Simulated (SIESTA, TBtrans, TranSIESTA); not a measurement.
# Green-function transport: B chain with a C atom bridging one bond

Aim: the current through B chain with a C atom bridging one bond as the bias grows, with the potential solved under bias. The current runs along the third cell vector; the first and last atoms are layers of the leads.

Method: LDA, numerical atomic orbitals (SZP), PseudoDojo norm-conserving files converted to PSML; Green functions with half-infinite leads, in the first sound run; inputs show where later runs differ, in SIESTA 5.4.2, TranSIESTA 5.4.2 and TBtrans 5.4.2.

### Step 1. Set-up

The cell holds 15 atoms: 14 B and 1 C. Cell: a = 9.000 Å, b = 9.000 Å, c = 21.900 Å, α = 90.0°, β = 90.0°, γ = 90.0°. Regions: left electrode layer, 5 atoms (5 B); scattering region, 5 atoms (4 B and 1 C); right electrode layer, 5 atoms (5 B). Vacuum lies along a and b. The structure's axis is c.

Structure file:

```xyz
15
Lattice="9.0000 0.0000 0.0000 0.0000 9.0000 0.0000 0.0000 0.0000 21.9000" Properties=species:S:1:pos:R:3
B     4.5000    4.5000    0.7750
B     4.5000    4.5000    2.3250
B     4.5000    4.5000    3.8750
B     4.5000    4.5000    5.4250
B     4.5000    4.5000    6.9750
B     4.5000    4.5000    8.5250
B     4.5000    4.5000   10.0750
C     5.5530    4.5000   10.9500
B     4.5000    4.5000   11.8250
B     4.5000    4.5000   13.3750
B     4.5000    4.5000   14.9250
B     4.5000    4.5000   16.4750
B     4.5000    4.5000   18.0250
B     4.5000    4.5000   19.5750
B     4.5000    4.5000   21.1250
```

### Step 2. One principal layer of the lead

The half-infinite leads enter through self-energies, which come from the Hamiltonian of one bulk principal layer. This run also gives the lead's Fermi level, to which the junction is matched.

ELEC.fdf reads:

```
SystemLabel ELEC
NumberOfAtoms 5
NumberOfSpecies 2
%block ChemicalSpeciesLabel
  1 5 B
  2 6 C
%endblock ChemicalSpeciesLabel
LatticeConstant 1.0 Ang
%block LatticeVectors
  9.000000 0.000000 0.000000
  0.000000 9.000000 0.000000
  0.000000 0.000000 7.750000
%endblock LatticeVectors
AtomicCoordinatesFormat Ang
%block AtomicCoordinatesAndAtomicSpecies
  4.500000 4.500000 0.775000 1
  4.500000 4.500000 2.325000 1
  4.500000 4.500000 3.875000 1
  4.500000 4.500000 5.425000 1
  4.500000 4.500000 6.975000 1
%endblock AtomicCoordinatesAndAtomicSpecies
XC.Functional LDA
XC.Authors PW92
PAO.BasisSize SZP
PAO.EnergyShift 0.01 Ry
PAO.SplitNorm 0.15
Mesh.Cutoff 250 Ry
ElectronicTemperature 300 K
Spin non-polarized
MaxSCFIterations 200
SCF.MustConverge true
SCF.DM.Tolerance 0.0001
SCF.H.Tolerance 0.001 eV
SCF.Mixer.Method Pulay
SCF.Mixer.Weight 0.1
SCF.Mixer.History 10
WriteMullikenPop 1
%block kgrid.MonkhorstPack
  1 0 0 0.0
  0 1 0 0.0
  0 0 40 0.0
%endblock kgrid.MonkhorstPack
Diag.ParallelOverK true
TS.HS.Save true
```

On the command line:

```sh
$ OMP_NUM_THREADS=1 mpirun -n 2 siesta ELEC.fdf > main.lead.out
```

Output:

```text
[set-up: chosen lines alone; mixer, timer, moment and ruler lines and repeats of a warning are left out throughout]
                           *  WELCOME TO SIESTA  *
reinit: Reading from file ELEC.fdf
reinit: System Label: ELEC
%block PAO.Basis                 # Define Basis set
# WARNING: This information might be incomplete!
B                     2                    # Species label, number of l-shells
 n=2   0   1                         # n, l, Nzeta
   5.285
   1.000
 n=2   1   1 P   1                   # n, l, Nzeta, Polarization, NzetaPol
   6.342
   1.000
C                     2                    # Species label, number of l-shells
 n=2   0   1                         # n, l, Nzeta
   4.511
   1.000
 n=2   1   1 P   1                   # n, l, Nzeta, Polarization, NzetaPol
   5.414
   1.000
%endblock PAO.Basis
siesta: System type = chain
initatomlists: Number of atoms, orbitals, and projectors:      5    45    40
redata: Spin configuration                          = none
redata: Mesh Cutoff                                 =   250.0000 Ry
redata: Max. number of SCF Iter                     =      200
Total number of electrons:    15.000000
siesta: k-grid: Number of k-points = 21
Attempting to read DM from file... Failed...
InitMesh: MESH = 90 x 90 x 80 = 648000
InitMesh: Mesh cutoff (required, used) =   250.000   276.377 Ry
[...]
iscf     Eharris(eV)        E_KS(eV)     FreeEng(eV)     dDmax    Ef(eV) dHmax(eV)
   scf:    1     -391.952749     -387.354002     -387.360317  1.416451 -6.827868  0.797297
   scf:    2     -387.383874     -387.369022     -387.375329  0.002322 -6.800915  0.689882
   scf:    3     -387.463227     -387.419546     -387.425798  0.014917 -6.639414  0.056150
   scf:    4     -387.421190     -387.420420     -387.426672  0.001919 -6.715640  0.033459
   scf:    5     -387.420479     -387.420452     -387.426702  0.000397 -6.696736  0.000853
   scf:    6     -387.420452     -387.420452     -387.426702  0.000011 -6.696176  0.000117
SCF Convergence by DM+H criterion
max |DM_out - DM_in|         :     0.0000112286
max |H_out - H_in|      (eV) :     0.0001169900
SCF cycle converged after 6 iterations
[...]
siesta: E_KS(eV) =             -387.4205
[...]
Max    0.000000    constrained
[...]
siesta: Final energy (eV):
siesta:  Band Struct. =    -160.525728
siesta:       Kinetic =     222.202825
siesta:       Hartree =     404.558761
siesta:         Edftu =       0.000000
siesta:       Eso     =       0.000000
siesta:    Ext. field =       0.000000
siesta:         Exch. =    -126.478219
siesta:         Corr. =     -21.325487
siesta:     Bulk bias =       0.000000
siesta:   Exch.-corr. =    -147.803706
siesta:  Ion-electron =   -1019.144529
siesta:       Ion-ion =     152.766197
siesta:       Ekinion =       0.000000
siesta: D3 dispersion =       0.000000
siesta:         Total =    -387.420452
siesta:         Fermi =      -6.696176
[...]
WARNING: BASIS_ENTHALPY and BASIS_HARRIS_ENTHALPY files are deprecated. They will be removed in future releases.
[...]
Mulliken Atomic Populations:
Atom #   charge [q] valence [e]  Species
     1    -0.000000    3.000000  B
     2    -0.000000    3.000000  B
     3     0.000000    3.000000  B
     4     0.000000    3.000000  B
     5    -0.000000    3.000000  B
--------------------
 Total    -0.000000
[...]
Job completed
Job completed
```

Elapsed: 3 s, on 2 MPI ranks of Arm Neoverse V1, shared host; peak memory 0.38 GiB.

Numbers from this step:

```
free energy                                    : -387.4267 eV
Fermi energy                                   : -6.696 eV
orbitals                                       : 45
largest coupling past the next principal layer : 0 eV
```

SIESTA lists orbital radii in bohr. The longest on the lead's atoms, 6.34 bohr, is 3.36 Å, so two such orbitals overlap up to 6.71 Å; the nearest atoms of layers two apart are 9.30 Å apart. The projectors of the pseudopotentials let the Hamiltonian reach a little farther than the overlap.

The open system couples each principal layer to its neighbours alone. The stored Hamiltonian has no element past the next layer.

### Step 3. The junction at zero bias

This step: LDA, numerical atomic orbitals (SZP), PseudoDojo norm-conserving files converted to PSML; open system by non-equilibrium Green functions (TranSIESTA 5.4.2).

Now the junction itself. A periodic cycle gives a start, then the density is found from Green functions with open boundaries, summed on a complex contour that starts below the deepest valence shell.

DEV.fdf reads:

```
SystemLabel DEV
NumberOfAtoms 15
NumberOfSpecies 2
%block ChemicalSpeciesLabel
  1 5 B
  2 6 C
%endblock ChemicalSpeciesLabel
LatticeConstant 1.0 Ang
%block LatticeVectors
  9.000000 0.000000 0.000000
  0.000000 9.000000 0.000000
  0.000000 0.000000 21.900000
%endblock LatticeVectors
AtomicCoordinatesFormat Ang
%block AtomicCoordinatesAndAtomicSpecies
  4.500000 4.500000 0.775000 1
  4.500000 4.500000 2.325000 1
  4.500000 4.500000 3.875000 1
  4.500000 4.500000 5.425000 1
  4.500000 4.500000 6.975000 1
  4.500000 4.500000 8.525000 1
  4.500000 4.500000 10.075000 1
  5.553000 4.500000 10.950000 2
  4.500000 4.500000 11.825000 1
  4.500000 4.500000 13.375000 1
  4.500000 4.500000 14.925000 1
  4.500000 4.500000 16.475000 1
  4.500000 4.500000 18.025000 1
  4.500000 4.500000 19.575000 1
  4.500000 4.500000 21.125000 1
%endblock AtomicCoordinatesAndAtomicSpecies
XC.Functional LDA
XC.Authors PW92
PAO.BasisSize SZP
PAO.EnergyShift 0.01 Ry
PAO.SplitNorm 0.15
Mesh.Cutoff 250 Ry
ElectronicTemperature 300 K
Spin non-polarized
MaxSCFIterations 200
SCF.MustConverge true
SCF.DM.Tolerance 0.002
SCF.H.Tolerance 0.03 eV
TS.SCF.DM.Tolerance 0.0001
TS.SCF.H.Tolerance 2.205e-04 Ry
SCF.Mixer.Method Pulay
SCF.Mixer.Weight 0.1
SCF.Mixer.History 10
WriteMullikenPop 1
%block kgrid.MonkhorstPack
  1 0 0 0.0
  0 1 0 0.0
  0 0 7 0.0
%endblock kgrid.MonkhorstPack
%block TS.Elecs
  Left
  Right
%endblock TS.Elecs
%block TS.Elec.Left
  HS ELEC.TSHS
  chemical-potential Left
  semi-inf-direction -A3
  electrode-position 1
  bulk true
  Eta 0.0001 eV
  Out-of-core true
  tbt.Out-of-core false
%endblock TS.Elec.Left
%block TS.Elec.Right
  HS ELEC.TSHS
  chemical-potential Right
  semi-inf-direction +A3
  electrode-position end -1
  bulk true
  Eta 0.0001 eV
  Out-of-core true
  tbt.Out-of-core false
%endblock TS.Elec.Right
%block TS.ChemPots
  Left
  Right
%endblock TS.ChemPots
%block TS.ChemPot.Left
  mu V/2
  contour.eq
    begin
      C-Left
      T-Left
    end
%endblock TS.ChemPot.Left
%block TS.Contour.C-Left
  part circle
  from -30.0 eV + V/2 to -10 kT + V/2
  points 25
  method g-legendre
%endblock TS.Contour.C-Left
%block TS.Contour.T-Left
  part tail
  from prev to inf
  points 10
  method g-fermi
%endblock TS.Contour.T-Left
%block TS.ChemPot.Right
  mu -V/2
  contour.eq
    begin
      C-Right
      T-Right
    end
%endblock TS.ChemPot.Right
%block TS.Contour.C-Right
  part circle
  from -30.0 eV - V/2 to -10 kT - V/2
  points 25
  method g-legendre
%endblock TS.Contour.C-Right
%block TS.Contour.T-Right
  part tail
  from prev to inf
  points 10
  method g-fermi
%endblock TS.Contour.T-Right
TS.Elecs.Neglect.Principal true
TS.Contours.Eq.Pole 2.5 eV
%block TS.Contours.nEq
  neq
%endblock TS.Contours.nEq
%block TS.Contour.nEq.neq
  part line
  from -|V|/2 - 5 kT to |V|/2 + 5 kT
  delta 0.02 eV
  method mid-rule
%endblock TS.Contour.nEq.neq
SaveElectrostaticPotential true
DM.UseSaveDM true
SolutionMethod transiesta
TS.Voltage 0 eV
TS.SCF.dQ.Converge false
TS.Contours.nEq.Eta 0.005 eV
```

On the command line:

```sh
$ OMP_NUM_THREADS=1 mpirun -n 2 siesta DEV.fdf > main.scf0.out
```

Output:

```text
[set-up: chosen lines alone; mixer, timer, moment and ruler lines and repeats of a warning are left out throughout]
                           *  WELCOME TO SIESTA  *
reinit: Reading from file DEV.fdf
reinit: System Label: DEV
# WARNING: This information might be incomplete!
siesta: System type = chain
initatomlists: Number of atoms, orbitals, and projectors:     15   135   120
redata: Spin configuration                          = none
redata: Mesh Cutoff                                 =   250.0000 Ry
redata: Max. number of SCF Iter                     =      200
Total number of electrons:    46.000000
siesta: k-grid: Number of k-points = 4
ts: Voltage                                         =    0.0000 Volts
ts: Electronic temperature                          =  300.000000 K
ts: Solution method                                 =    BTD
ts:           >> Electrodes <<
ts: >> Left
ts:   Semi-infinite direction for electrode         = negative wrt. E3
ts:   Chemical shift                                =    0.000000 eV
ts:   Electronic temperature                        =  300.000000 K
ts:   Bulk H, S in electrode region                 =    T
ts: >> Right
ts:   Semi-infinite direction for electrode         = positive wrt. E3
ts:   Chemical shift                                =    0.000000 eV
ts:   Electronic temperature                        =  300.000000 K
ts:   Bulk H, S in electrode region                 =    T
ts:            >> Residual contour <<
ts:    Number of poles                              =   16
ts:          >> Equilibrium contour <<
 Left principal cell is perfect!
 Right principal cell is perfect!
Attempting to read DM, EDM from TSDE file... Failed...
Attempting to read DM from file... Failed...
transiesta: Initialization run using siesta
InitMesh: MESH = 90 x 90 x 216 = 1749600
InitMesh: Mesh cutoff (required, used) =   250.000   268.857 Ry
[...]
iscf     Eharris(eV)        E_KS(eV)     FreeEng(eV)     dDmax    Ef(eV) dHmax(eV)
   scf:    1    -1246.972981    -1242.137267    -1242.137991  1.543522 -6.770155  4.036866
   scf:    2    -1242.574842    -1243.383126    -1243.386368  0.091838 -6.880048  4.766600
   scf:    3    -1244.191685    -1243.986092    -1243.990984  0.028064 -6.823392  1.853282
   scf:    4    -1244.473618    -1244.320774    -1244.331358  0.052167 -6.808123  1.310534
   scf:    5    -1244.540241    -1244.477540    -1244.484822  0.027092 -6.740984  0.496975
   scf:    6    -1244.503273    -1244.494488    -1244.503243  0.006217 -6.746154  0.262304
   scf:    7    -1244.517931    -1244.512203    -1244.521802  0.021508 -6.738525  0.104191
   scf:    8    -1244.518107    -1244.516610    -1244.525531  0.008649 -6.746309  0.147817
   scf:    9    -1244.517736    -1244.517474    -1244.526068  0.003785 -6.758238  0.067281
   scf:   10    -1244.517919    -1244.517774    -1244.526561  0.001421 -6.770853  0.042487
   scf:   11    -1244.514980    -1244.516909    -1244.526170  0.002842 -6.784631  0.102899
   scf:   12    -1244.517942    -1244.517724    -1244.526719  0.002208 -6.782182  0.027247
   scf:   13    -1244.517835    -1244.517790    -1244.526733  0.000465 -6.782530  0.004448
SCF Convergence by DM+H criterion
max |DM_out - DM_in|         :     0.0004652336
max |H_out - H_in|      (eV) :     0.0044477448
SCF cycle converged after 13 iterations
[...]
*  WELCOME TO TRANSIESTA  *
[...]
transiesta: Charge distribution, target =     46.00000
Total charge                  [Q]  :     46.00000
Device                        [D]  :     14.88358
Left                          [E1] :    14.00193
Left                 / device [C1] :     1.02677
Right                         [E2] :    14.00192
Right                / device [C2] :     1.02677
Other                         [O]  :      1.05903
Excess charge                [dQ]  : -5.68434E-14
ts-q:         D        E1        C1        E2        C2         dQ
ts-q:    14.915    14.002     1.003    14.002     1.003 -0.154E-01
[...]
iscf     Eharris(eV)        E_KS(eV)     FreeEng(eV)     dDmax    Ef(eV) dHmax(eV)
ts-scf:    1    -1732.276389    -1732.227828    -1732.227828  0.027220 -6.782530  0.218419
ts-q:    14.915    14.002     1.004    14.002     1.004 -0.142E-01
ts-scf:    2    -1732.214523    -1732.221397    -1732.221397  0.004767 -6.782530  0.085041
ts-q:    14.910    14.002     1.004    14.002     1.004 -0.183E-01
ts-scf:    3    -1732.130730    -1732.176697    -1732.176697  0.003237 -6.782530  0.061638
ts-q:    14.911    14.002     1.005    14.002     1.005 -0.168E-01
ts-scf:    4    -1732.200458    -1732.188445    -1732.188445  0.000209 -6.782530  0.056243
ts-q:    14.907    14.002     1.010    14.002     1.009 -0.111E-01
ts-scf:    5    -1732.305099    -1732.246374    -1732.246374  0.002600 -6.782530  0.012831
ts-q:    14.907    14.002     1.010    14.002     1.010 -0.983E-02
ts-scf:    6    -1732.273838    -1732.260007    -1732.260007  0.000741 -6.782530  0.009943
ts-q:    14.906    14.002     1.010    14.002     1.010 -0.104E-01
ts-scf:    7    -1732.252510    -1732.256310    -1732.256310  0.000096 -6.782530  0.003185
ts-q:    14.905    14.002     1.010    14.002     1.010 -0.117E-01
ts-scf:    8    -1732.236261    -1732.246399    -1732.246399  0.000245 -6.782530  0.009459
ts-q:    14.906    14.002     1.010    14.002     1.010 -0.104E-01
ts-scf:    9    -1732.263104    -1732.254646    -1732.254646  0.000257 -6.782530  0.003476
ts-q:    14.906    14.002     1.010    14.002     1.010 -0.109E-01
ts-scf:   10    -1732.249302    -1732.252010    -1732.252010  0.000094 -6.782530  0.000805
SCF Convergence by DM+H criterion
max |DM_out - DM_in|         :     0.0000944308
max |H_out - H_in|      (eV) :     0.0008051520
     Q(TS) - Q(dev)          :    -0.0108619515
SCF cycle converged after 10 iterations
[...]
siesta: E_KS(eV) =            -1244.6004
[...]
Max    6.338992    constrained
[...]
Max    6.338992    constrained
[...]
transiesta: Charge distribution, target =     46.00000
Total charge                  [Q]  :     45.98914
Device                        [D]  :     14.90570
Left                          [E1] :    14.00193
Left                 / device [C1] :     1.01028
Right                         [E2] :    14.00192
Right                / device [C2] :     1.01028
Other                         [O]  :      1.05903
Excess charge                [dQ]  : -1.08620E-02
[...]
siesta: Final energy (eV):
siesta:  Band Struct. =    -517.364569
siesta:       Kinetic =     731.323095
siesta:       Hartree =    1373.994140
siesta:         Edftu =       0.000000
siesta:       Eso     =       0.000000
siesta:    Ext. field =       0.000000
siesta:         Exch. =    -404.906761
siesta:         Corr. =     -66.648584
siesta:     Bulk bias =       0.000000
siesta:   Exch.-corr. =    -471.555345
siesta:  Ion-electron =   -3449.797187
siesta:       Ion-ion =     571.434921
siesta:       Ekinion =       0.000000
siesta: D3 dispersion =       0.000000
siesta:         Total =   -1244.600375
ts:         E-dN  =       0.000000
ts:     Band Stru =    -206.995251
ts:       Kinetic =     297.466160
ts:      Ion-elec =   -3503.591887
ts:         Total =   -1732.252010
siesta:         Fermi =      -6.782530
siesta: Atomic forces (eV/Ang):
siesta:      1   -0.001931   -0.000000   -0.183046
siesta:      2    0.008159   -0.000000   -0.252172
siesta:      3   -0.017218   -0.000000    0.220834
siesta:      4    0.002976   -0.000000    0.469551
siesta:      5    0.170504   -0.000000   -0.268117
siesta:      6   -1.093454   -0.000000   -1.396835
siesta:      7   -2.238806   -0.000000   -3.326656
siesta:      8    6.338992   -0.000000   -0.000002
siesta:      9   -2.238807   -0.000000    3.326659
siesta:     10   -1.093454   -0.000000    1.396837
siesta:     11    0.170503    0.000000    0.268113
siesta:     12    0.002976    0.000000   -0.469545
siesta:     13   -0.017218   -0.000000   -0.220848
siesta:     14    0.008159    0.000000    0.252161
siesta:     15   -0.001931    0.000000    0.183065
siesta: ----------------------------------------
siesta:    Tot   -0.000550   -0.000000   -0.000000
[...]
WARNING: BASIS_ENTHALPY and BASIS_HARRIS_ENTHALPY files are deprecated. They will be removed in future releases.
[...]
Mulliken Atomic Populations:
Atom #   charge [q] valence [e]  Species
     1    -0.011649    3.011649  B
     2     0.009312    2.990688  B
     3     0.011212    2.988788  B
     4    -0.020058    3.020058  B
     5    -0.025400    3.025400  B
     6     0.110590    2.889410  B
     7     0.110539    2.889461  B
     8    -0.358233    4.358233  C
     9     0.110538    2.889462  B
    10     0.110588    2.889412  B
    11    -0.025398    3.025398  B
    12    -0.020058    3.020058  B
    13     0.011212    2.988788  B
    14     0.009315    2.990685  B
    15    -0.011647    3.011647  B
--------------------
 Total     0.010862
[...]
dhscf: Vacuum level (max, mean) =   -0.058937   -0.168510 eV
[...]
Job completed
Job completed
```

The job ended after 15 s (2 MPI ranks; peak memory 0.55 GiB).

This step gave:

- orbitals: 135
- excess charge of the open region: -0.0109 e

The open region is not held to a fixed charge; it ends 0.011 electron under neutrality, which is small. The largest force on an atom between the electrode layers and over 3 Å from them is 6.3 eV/Å, so this geometry lies far from its minimum at this level.

(Continued in part 2 of 5.)

[Logs are printed without paths, hosts, clocks, repeated set-up lines and the standing remarks that a program may print on its own settings, such as how far it seeks lower states.]

[Hosts, paths, dates, database ids (printed as entryN), source tags and the programs' standing remarks are cut or masked in the printed files.]

[The hand estimate by Mott's formula is printed only where it lies within 25 % of the full integral.]
